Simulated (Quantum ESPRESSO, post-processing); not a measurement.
# 1T-MnCl2, 1 layer: solver and mixing choices, part 5 of 5

Aim: which eigensolver and mixing brings 1T-MnCl2, 1 layer to self-consistency fastest, and whether the result stays the same.

Quantum ESPRESSO 7.5; plane-wave DFT, PBE, PseudoDojo norm-conserving pseudopotentials.

So far. Step 10 (Self-consistent run: ppcg, local-TF mixing, beta 0.4 …): The message: “iosys (1): PPCG diagonalization not supported anymore (Dec. 2024)”. This release no longer has that solver; david, paro or rmm-davidson serve. Step 11 (Self-consistent run: paro, local-TF mixing, beta 0.4 …): Counted from each run's own zero (the Fermi level), the vacuum level differs from the first run's by -1 meV.

**12. Ground state: rmm-davidson, local-TF mixing, beta 0.4, history 8**

Input file c10.in:

```
&control
  prefix = 'c10'
  outdir = './out'
  pseudo_dir = './pseudo'
  calculation = 'scf'
  tprnfor = .true.
/
&system
  ibrav = 0
  nat = 3
  ntyp = 2
  ecutwfc = 84
  ecutrho = 336
  occupations = 'smearing'
  smearing = 'fd'
  degauss = 0.004
  assume_isolated = 'esm'
  esm_bc = 'bc1'
  nspin = 2
  starting_magnetization(2) = 0.67
/
&electrons
  conv_thr = 1e-07
  mixing_beta = 0.4
  electron_maxstep = 80
  mixing_mode = 'local-TF'
  diagonalization = 'rmm-davidson'
  mixing_ndim = 8
/
ATOMIC_SPECIES
  Cl  35.4500  Cl.dojo-sr-pbe-0.4.1-standard.upf
  Mn  54.9380  Mn.dojo-sr-pbe-0.4.1-standard.upf
CELL_PARAMETERS angstrom
  3.72000000000000 0.00000000000000 0.00000000000000
  -1.86000000000000 3.22161450207811 0.00000000000000
  0.00000000000000 0.00000000000000 18.95873454046228
ATOMIC_POSITIONS crystal
  Cl  0.666666666667 0.333333333333 -0.051657839722
  Mn  0.000000000000 0.000000000000 0.000000000000
  Cl  0.333333333333 0.666666666667 0.051657839722
K_POINTS automatic
  6 6 1 0 0 0
```

Run with:

```sh
$ OMP_NUM_THREADS=1 mpirun -n 4 pw.x -nk 2 -in c10.in > c10.out
```

What it wrote:

```text
[banner, memory and clock lines left out]
Program PWSCF v.7.5 starts
[...]
Message from routine setup:
[...]
number of electrons       =        29.00
     number of Kohn-Sham states=           19
     kinetic-energy cutoff     =      84.0000  Ry
     charge density cutoff     =     336.0000  Ry
[...]
number of k points=     7  Fermi-Dirac smearing, width (Ry)=  0.0040
[...]
Dense  grid:   159731 G-vectors     FFT dimensions: (  45,  45, 216)
[...]
negative rho (up, down):  1.663E-05 1.013E-05
     Starting wfcs are   18 randomized atomic wfcs +    1 random wfcs
[...]
negative rho (up, down):  4.145E-05 4.135E-05
[...]
estimated scf accuracy    <       0.84772150 Ry
     total magnetization       =     5.00 Bohr mag/cell
     absolute magnetization    =     5.00 Bohr mag/cell
[...]
estimated scf accuracy    <       0.33063726 Ry
     total magnetization       =     5.00 Bohr mag/cell
     absolute magnetization    =     5.00 Bohr mag/cell
[...]
estimated scf accuracy    <       0.02013237 Ry
     total magnetization       =     5.00 Bohr mag/cell
     absolute magnetization    =     5.00 Bohr mag/cell
[...]
negative rho (up, down):  1.650E-07 1.674E-07
[...]
estimated scf accuracy    <       0.01967213 Ry
     total magnetization       =     5.00 Bohr mag/cell
     absolute magnetization    =     5.00 Bohr mag/cell
[...]
negative rho (up, down):  2.623E-06 2.620E-06
[...]
estimated scf accuracy    <       0.01396212 Ry
     total magnetization       =     5.00 Bohr mag/cell
     absolute magnetization    =     5.00 Bohr mag/cell
[...]
negative rho (up, down):  1.029E-07 1.027E-07
[...]
estimated scf accuracy    <       0.04242710 Ry
     total magnetization       =     5.00 Bohr mag/cell
     absolute magnetization    =     5.00 Bohr mag/cell
[...]
estimated scf accuracy    <       0.02775393 Ry
     total magnetization       =     5.00 Bohr mag/cell
     absolute magnetization    =     5.00 Bohr mag/cell
[...]
estimated scf accuracy    <       0.00522843 Ry
     total magnetization       =     5.00 Bohr mag/cell
     absolute magnetization    =     5.00 Bohr mag/cell
[...]
estimated scf accuracy    <       0.00034472 Ry
     total magnetization       =     5.00 Bohr mag/cell
     absolute magnetization    =     5.00 Bohr mag/cell
[...]
negative rho (up, down):  1.097E-05 3.286E-05
[...]
estimated scf accuracy    <       0.00092381 Ry
     total magnetization       =     5.00 Bohr mag/cell
     absolute magnetization    =     5.00 Bohr mag/cell
[...]
negative rho (up, down):  7.280E-05 1.216E-04
[...]
estimated scf accuracy    <       0.00323456 Ry
     total magnetization       =     5.00 Bohr mag/cell
     absolute magnetization    =     5.00 Bohr mag/cell
[...]
negative rho (up, down):  6.468E-05 7.169E-05
[...]
estimated scf accuracy    <       0.00228962 Ry
     total magnetization       =     5.00 Bohr mag/cell
     absolute magnetization    =     5.00 Bohr mag/cell
[...]
negative rho (up, down):  2.833E-04 3.140E-04
[...]
estimated scf accuracy    <       0.00017083 Ry
     total magnetization       =     5.00 Bohr mag/cell
     absolute magnetization    =     5.00 Bohr mag/cell
[...]
negative rho (up, down):  4.969E-05 6.355E-05
[...]
estimated scf accuracy    <       0.00003676 Ry
     total magnetization       =     5.00 Bohr mag/cell
     absolute magnetization    =     5.00 Bohr mag/cell
[...]
negative rho (up, down):  2.228E-05 2.600E-05
[...]
estimated scf accuracy    <       0.00000109 Ry
     total magnetization       =     5.00 Bohr mag/cell
     absolute magnetization    =     5.00 Bohr mag/cell
[...]
negative rho (up, down):  3.806E-07 2.071E-06
[...]
estimated scf accuracy    <       0.00000212 Ry
     total magnetization       =     5.00 Bohr mag/cell
     absolute magnetization    =     5.00 Bohr mag/cell
[...]
estimated scf accuracy    <       0.00000012 Ry
     total magnetization       =     5.00 Bohr mag/cell
     absolute magnetization    =     5.00 Bohr mag/cell
[...]
the Fermi energy is    -4.5429 ev
!    total energy              =    -283.59328504 Ry
     estimated scf accuracy    <       0.00000001 Ry
     smearing contrib. (-TS)   =      -0.00000024 Ry
     internal energy E=F+TS    =    -283.59328480 Ry
[...]
one-electron contribution =     313.93021880 Ry
     hartree contribution      =    -159.28137202 Ry
     xc contribution           =     -55.01373808 Ry
     ewald contribution        =    -383.22839350 Ry
     total magnetization       =     5.00 Bohr mag/cell
     absolute magnetization    =     5.00 Bohr mag/cell
     convergence has been achieved in  18 iterations
[...]
Total force =     0.180249     Total SCF correction =     0.000147
[...]
```

Run time: 84 s. Hardware: 4 MPI ranks of Intel Xeon Platinum 8259CL at 2.50GHz (Skylake/Cascade Lake), shared host; peak memory 0.73 GiB; 5.6 min of CPU time.

The program's own clock; routines nest. Time by routine:

```
     routine  wall time (s)  calls
       PWSCF          83.51      1
   electrons          81.17      1
     c_bands          53.26     18
       h_psi          44.34    917
        fftw           41.5  18232
    vloc_psi          40.36    917
   crmmdiagg           23.6     91
     mix_rho           15.2     18
      wfcrot          10.85     98
    sum_band            8.1     18
        ffts           7.12   2083
    v_of_rho           4.29     19
      calbec           2.23    945
h_psi:calbec           2.12    917
```

Counted from each run's own zero (the Fermi level), the vacuum level differs from the first run's by -1 meV.

**13. The series side by side**

All levels:

```csv
level,vacuum level over the Fermi level (eV),its change from the first (meV),energy from the first (meV an atom),SCF iterations,wall time (s),peak memory (GiB),CPU time (s)
"david, local-TF mixing, beta 0.4, history 8",4.544,0,0,22,131.3,0.7,523.9
"david, plain mixing, beta 0.4, history 8",4.542,-1.9,-3.63e-4,19,87.81,0.7,350
"david, plain mixing, beta 0.7, history 8",4.542,-1.2,-4.08e-4,20,116.5,0.76,464.6
"david, TF mixing, beta 0.4, history 8",4.544,0.1,-4.08e-4,37,158,0.76,630.6
"david, local-TF mixing, beta 0.7, history 8",4.543,-0.7,-2.72e-4,23,113.4,0.69,452.2
"david, local-TF mixing, beta 0.2, history 8",4.543,-0.1,-5.44e-4,37,176.3,0.74,703.9
"david, local-TF mixing, beta 0.4, history 4",4.547,3.4,-4.54e-4,21,114.8,0.71,457.8
"cg, local-TF mixing, beta 0.4, history 8",4.543,-0.8,-5.90e-4,16,92.85,0.73,370.1
"paro, local-TF mixing, beta 0.4, history 8",4.543,-0.8,-5.44e-4,14,247.9,0.71,990.3
"rmm-davidson, local-TF mixing, beta 0.4, history 8",4.543,-0.7,-6.35e-4,18,84.4,0.73,336
```

**14. Summary of results**

* fastest: rmm-davidson, local-TF mixing, beta 0.4, history 8: 84 s, 18 iterations
* slowest that converged: paro, local-TF mixing, beta 0.4, history 8: 4.1 min, 14 iterations
* fewest iterations: paro, local-TF mixing, beta 0.4, history 8: 14
* largest change of the vacuum level: 3 meV

What this shows: The fastest choice is rmm-davidson, local-TF mixing, beta 0.4, history 8: 84 s, 18 iterations. The converged runs took 14 to 37 iterations and agree within 5 meV in the vacuum level; counts also move with the parallel layout and the random start, so differences of a few iterations rank nothing. Refused or stopped by an error: ppcg, local-TF mixing, beta 0.4, history 8. The sheet is magnetic and may have a gap, in which case the Fermi level sits where the smearing puts it. The times come from a shared host and are rough. Peak memory is sampled during the run and can miss the peak. The geometry is as built, not relaxed.

[Logs are printed without paths, hosts, clocks, repeated set-up lines and the standing remarks that a program may print on its own settings, such as how far it seeks lower states.]

[Hosts, paths, dates, database ids (printed as entryN), source tags and the programs' standing remarks are cut or masked in the printed files.]

[Maps of the electrostatic potential energy from the unnamed code leave out the sawtooth potential of an applied field or a dipole correction, so their vacuum need not be flat; planar profiles and work functions include it.]
